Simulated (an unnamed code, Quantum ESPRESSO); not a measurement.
# 2H-TaSSe, 1 layer: response to a perpendicular field, part 2 of 6

Aim: how 2H-TaSSe, 1 layer screens a field along its normal, and what the field does to its bands.

Quantum ESPRESSO 7.5; plane-wave DFT, PBE, GBRV ultrasoft pseudopotentials; geometry and cross-check by the unnamed code with PAW datasets.

So far: The starting structure; Relaxation with the unnamed code.

## (3) Ground state: no field

The zero-field run is the reference. tefield and dipfield are on already, so that all runs share k-points and boundary.

Level of this step: plane-wave DFT, PBE, GBRV ultrasoft pseudopotentials (Quantum ESPRESSO 7.5).

f0.in reads:

```
&control
  prefix = 'f0'
  outdir = './out'
  pseudo_dir = './pseudo'
  calculation = 'scf'
  tprnfor = .true.
  tefield = .true.
  dipfield = .true.
/
&system
  ibrav = 0
  nat = 3
  ntyp = 3
  ecutwfc = 40
  ecutrho = 200
  occupations = 'smearing'
  smearing = 'fd'
  degauss = 0.004
  edir = 3
  emaxpos = 0.97
  eopreg = 0.04
  eamp = 0.0
/
&electrons
  conv_thr = 1e-09
  mixing_beta = 0.4
  electron_maxstep = 120
  mixing_mode = 'plain'
/
ATOMIC_SPECIES
  Se  78.9710  se_pbe_v1.uspp.F.UPF
  Ta  180.9479  ta_pbe_v1.uspp.F.UPF
  S   32.0600  s_pbe_v1.4.uspp.F.UPF
CELL_PARAMETERS angstrom
  3.40645502564824 0.00000000000000 0.00000000000000
  -1.70322751282412 2.95007658906055 0.00000000000000
  0.00000000000000 0.00000000000000 20.62453841440000
ATOMIC_POSITIONS crystal
  Se  0.333333333333 0.666666666667 0.421639281170
  Ta  -0.000000000000 -0.000000000000 0.505313198935
  S   0.333333333333 0.666666666667 0.578415094595
K_POINTS automatic
  12 12 1 0 0 0
```

On the command line:

```bash
$ OMP_NUM_THREADS=1 mpirun -n 4 pw.x -nk 4 -in f0.in > f0.out
```

Log:

```text
Program PWSCF v.7.5 starts
[citation notice left out]

     Parallel version (MPI & OpenMP), running on       4 processor cores
     Number of MPI processes:                 4
     Threads/MPI process:                     1

     MPI processes distributed on     1 nodes
[...]
Current dimensions of program PWSCF are:
     Max number of different atomic species (ntypx) = 10
     Max number of k-points (npk) =  40000
     Max angular momentum in pseudopotentials (lmaxx) =  4
     Presently no symmetry can be used with electric field

     K-points division:     npool     =       4
     Subspace diagonalization in iterative solution of the eigenvalue problem:
     a serial algorithm will be used

     G-vector sticks info
     --------------------
     sticks:   dense  smooth     PW     G-vecs:    dense   smooth      PW
     Sum         583     451    151                66913    47743    9277

     Using Slab Decomposition

     bravais-lattice index     =            0
     lattice parameter (alat)  =       6.4373  a.u.
     unit-cell volume          =    1398.6749 (a.u.)^3
     number of atoms/cell      =            3
     number of atomic types    =            3
     number of electrons       =        25.00
     number of Kohn-Sham states=           17
     kinetic-energy cutoff     =      40.0000  Ry
     charge density cutoff     =     200.0000  Ry
     scf convergence threshold =      1.0E-09
     mixing beta               =       0.4000
     number of iterations used =            8  plain     mixing
     Exchange-correlation=  SLA  PW   PBX  PBC
                           (   1   4   3   4   0   0   0)

     celldm(1)=   6.437267  celldm(2)=   0.000000  celldm(3)=   0.000000
     celldm(4)=   0.000000  celldm(5)=   0.000000  celldm(6)=   0.000000

     crystal axes: (cart. coord. in units of alat)
               a(1) = (   1.000000   0.000000   0.000000 )
               a(2) = (  -0.500000   0.866025   0.000000 )
               a(3) = (   0.000000   0.000000   6.054546 )

     reciprocal axes: (cart. coord. in units 2 pi/alat)
               b(1) = (  1.000000  0.577350 -0.000000 )
               b(2) = (  0.000000  1.154701  0.000000 )
               b(3) = (  0.000000 -0.000000  0.165165 )

     PseudoPot. # 1 for Se read from file:
     ./pseudo/se_pbe_v1.uspp.F.UPF
     Pseudo is Ultrasoft + core correction, Zval =  6.0
     Generated by new atomic code, or converted to UPF format
     Using radial grid of  877 points,  6 beta functions with:
                l(1) =   0
                l(2) =   0
                l(3) =   1
                l(4) =   1
                l(5) =   2
                l(6) =   2
     Q(r) pseudized with  8 coefficients,  rinner =    1.300   1.300   1.300
                                                       1.300   1.300

     PseudoPot. # 2 for Ta read from file:
     ./pseudo/ta_pbe_v1.uspp.F.UPF
     Pseudo is Ultrasoft + core correction, Zval = 13.0
     Generated by new atomic code, or converted to UPF format
     Using radial grid of  921 points,  7 beta functions with:
                l(1) =   0
                l(2) =   0
                l(3) =   1
                l(4) =   1
                l(5) =   2
                l(6) =   2
                l(7) =   3
     Q(r) pseudized with  6 coefficients,  rinner =    1.300   1.300   1.300
                                                       1.300   1.300   1.300
                                                       1.300

     PseudoPot. # 3 for S  read from file:
     ./pseudo/s_pbe_v1.4.uspp.F.UPF
     Pseudo is Ultrasoft + core correction, Zval =  6.0
     Generated by new atomic code, or converted to UPF format
     Using radial grid of  907 points,  6 beta functions with:
                l(1) =   0
                l(2) =   0
                l(3) =   1
                l(4) =   1
                l(5) =   2
                l(6) =   2
     Q(r) pseudized with  8 coefficients,  rinner =    1.300   1.300   1.300
                                                       1.300   1.300

     atomic species   valence    mass     pseudopotential
     Se                6.00    78.97100     Se( 1.00)
     Ta               13.00   180.94790     Ta( 1.00)
     S                 6.00    32.06000     S ( 1.00)

     No symmetry found

   Cartesian axes

     site n.     atom                  positions (alat units)
         1        Se     tau(   1) = (  -0.0000000   0.5773503   2.5528344  )
         2        Ta     tau(   2) = (   0.0000000   0.0000000   3.0594420  )
         3        S      tau(   3) = (  -0.0000000   0.5773503   3.5020408  )

     number of k points=    74  Fermi-Dirac smearing, width (Ry)=  0.0040
                       cart. coord. in units 2pi/alat
        k(    1) = (   0.0000000   0.0000000   0.0000000), wk =   0.0138889
        k(    2) = (   0.0000000   0.0962250   0.0000000), wk =   0.0277778
        k(    3) = (   0.0000000   0.1924501   0.0000000), wk =   0.0277778
        k(    4) = (   0.0000000   0.2886751   0.0000000), wk =   0.0277778
        k(    5) = (   0.0000000   0.3849002   0.0000000), wk =   0.0277778
        k(    6) = (   0.0000000   0.4811252   0.0000000), wk =   0.0277778
        k(    7) = (   0.0000000  -0.5773503   0.0000000), wk =   0.0138889
        k(    8) = (   0.0833333   0.0481125   0.0000000), wk =   0.0277778
        k(    9) = (   0.0833333   0.1443376   0.0000000), wk =   0.0277778
        k(   10) = (   0.0833333   0.2405626   0.0000000), wk =   0.0277778
[...]
k(   74) = (  -0.5000000  -0.8660254   0.0000000), wk =   0.0138889

     Dense  grid:    66913 G-vectors     FFT dimensions: (  30,  30, 180)

     Smooth grid:    47743 G-vectors     FFT dimensions: (  25,  25, 160)

     Initial potential from superposition of free atoms

     starting charge      24.9988, renormalised to      25.0000

     negative rho (up, down):  9.245E-02 0.000E+00

     Adding external electric field

     Computed dipole along edir(3) :
        Dipole               -0.0000 Ry au,         -0.0000 Debye
        Dipole field         -0.0000 Ry au,

        Potential amp.        0.0000 Ry
        Total length         37.4157 bohr

     Starting wfcs are   21 randomized atomic wfcs

     Self-consistent Calculation

     iteration #  1     ecut=    40.00 Ry     beta= 0.40
     Davidson diagonalization with overlap
     ethr =  1.00E-02,  avg # of iterations =  2.3

     Threshold (ethr) on eigenvalues was too large:
     Diagonalizing with lowered threshold

     Davidson diagonalization with overlap
     ethr =  4.37E-04,  avg # of iterations =  2.0

     negative rho (up, down):  9.375E-02 0.000E+00

     Adding external electric field

     Computed dipole along edir(3) :
        Dipole               -0.1306 Ry au,         -0.3320 Debye
        Dipole field         -0.0012 Ry au,

        Potential amp.        0.0878 Ry
        Total length         37.4157 bohr

     total energy              =    -209.76696109 Ry
     estimated scf accuracy    <       0.11658610 Ry

     iteration #  2     ecut=    40.00 Ry     beta= 0.40
[...]
negative rho (up, down):  9.440E-02 0.000E+00

[...]
Dipole                0.1134 Ry au,          0.2882 Debye
[...]
total energy              =    -209.76646250 Ry
     estimated scf accuracy    <       0.08718938 Ry

     iteration #  3     ecut=    40.00 Ry     beta= 0.40
[...]
negative rho (up, down):  9.502E-02 0.000E+00

[...]
Dipole               -0.0769 Ry au,         -0.1955 Debye
[...]
total energy              =    -209.77469735 Ry
     estimated scf accuracy    <       0.09750269 Ry

     iteration #  4     ecut=    40.00 Ry     beta= 0.40
[...]
negative rho (up, down):  9.556E-02 0.000E+00

[...]
Dipole               -0.0264 Ry au,         -0.0670 Debye
[...]
total energy              =    -209.78451713 Ry
     estimated scf accuracy    <       0.02397958 Ry

     iteration #  5     ecut=    40.00 Ry     beta= 0.40
[...]
negative rho (up, down):  9.645E-02 0.000E+00

[...]
Dipole               -0.0223 Ry au,         -0.0568 Debye
[...]
total energy              =    -209.78671428 Ry
     estimated scf accuracy    <       0.00091225 Ry

     iteration #  6     ecut=    40.00 Ry     beta= 0.40
[...]
negative rho (up, down):  9.651E-02 0.000E+00

[...]
Dipole               -0.0275 Ry au,         -0.0700 Debye
[...]
total energy              =    -209.78681700 Ry
     estimated scf accuracy    <       0.00040857 Ry

     iteration #  7     ecut=    40.00 Ry     beta= 0.40
[...]
negative rho (up, down):  9.656E-02 0.000E+00

[...]
Dipole               -0.0257 Ry au,         -0.0654 Debye
[...]
total energy              =    -209.78688365 Ry
     estimated scf accuracy    <       0.00001089 Ry

     iteration #  8     ecut=    40.00 Ry     beta= 0.40
[...]
negative rho (up, down):  9.656E-02 0.000E+00

[...]
Dipole               -0.0266 Ry au,         -0.0676 Debye
[...]
total energy              =    -209.78689560 Ry
     estimated scf accuracy    <       0.00000424 Ry

     iteration #  9     ecut=    40.00 Ry     beta= 0.40
[...]
negative rho (up, down):  9.656E-02 0.000E+00

[...]
Dipole               -0.0264 Ry au,         -0.0671 Debye
[...]
total energy              =    -209.78689628 Ry
     estimated scf accuracy    <       0.00000013 Ry

     iteration # 10     ecut=    40.00 Ry     beta= 0.40
[...]
negative rho (up, down):  9.656E-02 0.000E+00

[...]
Dipole               -0.0264 Ry au,         -0.0671 Debye
[...]
total energy              =    -209.78689651 Ry
     estimated scf accuracy    <          6.5E-09 Ry

     iteration # 11     ecut=    40.00 Ry     beta= 0.40
[...]
negative rho (up, down):  9.656E-02 0.000E+00

[...]
Dipole               -0.0264 Ry au,         -0.0671 Debye
[...]
total energy              =    -209.78689651 Ry
     estimated scf accuracy    <          1.4E-09 Ry

     iteration # 12     ecut=    40.00 Ry     beta= 0.40
[...]
negative rho (up, down):  9.656E-02 0.000E+00

[...]
Dipole               -0.0264 Ry au,         -0.0671 Debye
[...]
End of self-consistent calculation

          k = 0.0000 0.0000 0.0000 (  6031 PWs)   bands (ev):

   -69.2301 -35.6908 -35.6078 -35.6078 -15.1072 -13.7537  -6.5708  -3.5369
    -3.5369  -2.7107  -1.9852  -1.9852  -0.1442   2.1133   2.1133   2.2407
     2.2407

          k = 0.0000 0.0962 0.0000 (  6013 PWs)   bands (ev):

   -69.2294 -35.6877 -35.6238 -35.6115 -15.0170 -13.7199  -6.4566  -3.8385
    -3.4893  -2.8609  -2.1076  -2.0443  -0.2368   1.9132   2.1070   2.1528
     2.3180

          k = 0.0000 0.1925 0.0000 (  6009 PWs)   bands (ev):

   -69.2276 -35.6796 -35.6673 -35.6216 -14.7614 -13.6245  -6.1421  -4.4898
    -3.4119  -3.3786  -2.3315  -2.1821  -0.5734   1.6375   1.9903   2.1459
     2.7777

          k = 0.0000 0.2887 0.0000 (  5993 PWs)   bands (ev):

   -69.2252 -35.7265 -35.6678 -35.6354 -14.3857 -13.4853  -5.7860  -5.1343
    -4.0900  -3.4773  -2.3846  -2.3754  -1.0790   1.6750   1.8865   2.4563
     3.2775

          k = 0.0000 0.3849 0.0000 (  5987 PWs)   bands (ev):

   -69.2227 -35.7844 -35.6565 -35.6492 -13.9706 -13.3329  -6.0829  -5.0831
    -4.7704  -3.6805  -2.5291  -2.2583  -1.4361   1.9374   1.9444   2.8497
     3.6579

          k = 0.0000 0.4811 0.0000 (  5958 PWs)   bands (ev):

   -69.2209 -35.8264 -35.6591 -35.6481 -13.6353 -13.2074  -6.5514  -5.2615
    -4.8524  -3.8544  -2.6039  -2.1373  -1.4606   2.1242   2.2752   3.0812
     3.8698

[...]
the Fermi energy is    -1.0604 ev

!    total energy              =    -209.78689651 Ry
     estimated scf accuracy    <          1.1E-10 Ry
     smearing contrib. (-TS)   =      -0.00180237 Ry
     internal energy E=F+TS    =    -209.78509414 Ry

     The total energy is F=E-TS. E is the sum of the following terms:
     one-electron contribution =    -918.29781758 Ry
     hartree contribution      =     458.86986426 Ry
     xc contribution           =     -80.40168916 Ry
     ewald contribution        =     330.04454209 Ry
     electric field correction =       0.00000626 Ry

     convergence has been achieved in  12 iterations

     negative rho (up, down):  9.656E-02 0.000E+00

     Forces acting on atoms (cartesian axes, Ry/au):

     atom    1 type  1   force =     0.00000001   -0.00000002   -0.00032772
     atom    2 type  2   force =     0.00000000    0.00000003    0.00013753
     atom    3 type  3   force =    -0.00000002   -0.00000001    0.00019019

     Total force =     0.000403     Total SCF correction =     0.000027

[...]
=------------------------------------------------------------------------------=
   JOB DONE.
=------------------------------------------------------------------------------=
[key lines of the parts left out:]
Dipole field         -0.0002 Ry au,
```

This step gave:

```
free energy             : -2854.2961 eV
energy at zero smearing : -2854.2839 eV
Fermi energy            : -1.060 eV
dipole along the normal : -0.01397 e·Å
```

The run needed 12 iterations to bring the estimated error under 1e-09 Ry; the largest force on any atom, held or free, is 0.01 eV/Å.

## (4) Potential by pp.x

The vacuum level is read from the electrostatic potential (plot_num = 11), averaged over planes.

f0.pot.in reads:

```
&inputpp
  prefix = 'f0'
  outdir = './out'
  filplot = 'f0.pot.dat'
  plot_num = 11
/
```

On the command line:

```bash
$ OMP_NUM_THREADS=1 mpirun -n 4 pp.x -in f0.pot.in > f0.pot.out
```

Numbers from this step:

| Property | Result |
| --- | --- |
| work function of the upper face | 5.721 eV |
| slope of the potential above | 2.27e-5 eV/Å |
| upper vacuum line continued to the top atoms, over the Fermi level | 5.721 eV |
| work function of the lower face | 5.469 eV |
| slope of the potential below | -2.43e-5 eV/Å |
| lower vacuum line continued to the bottom atoms, over the Fermi level | 5.469 eV |

The vacuum is flat to 0.1 meV/Å, so its level is well defined. Inside the slab the curve depends on the local part of the pseudopotentials; only the vacuum level has a meaning of its own.

(Continued in part 3 of 6.)

[Logs are printed without paths, hosts, clocks, repeated set-up lines and the standing remarks that a program may print on its own settings, such as how far it seeks lower states.]

[Hosts, paths, dates, database ids (printed as entryN), source tags and the programs' standing remarks are cut or masked in the printed files.]

[Maps of the electrostatic potential energy from the unnamed code leave out the sawtooth potential of an applied field or a dipole correction, so their vacuum need not be flat; planar profiles and work functions include it.]
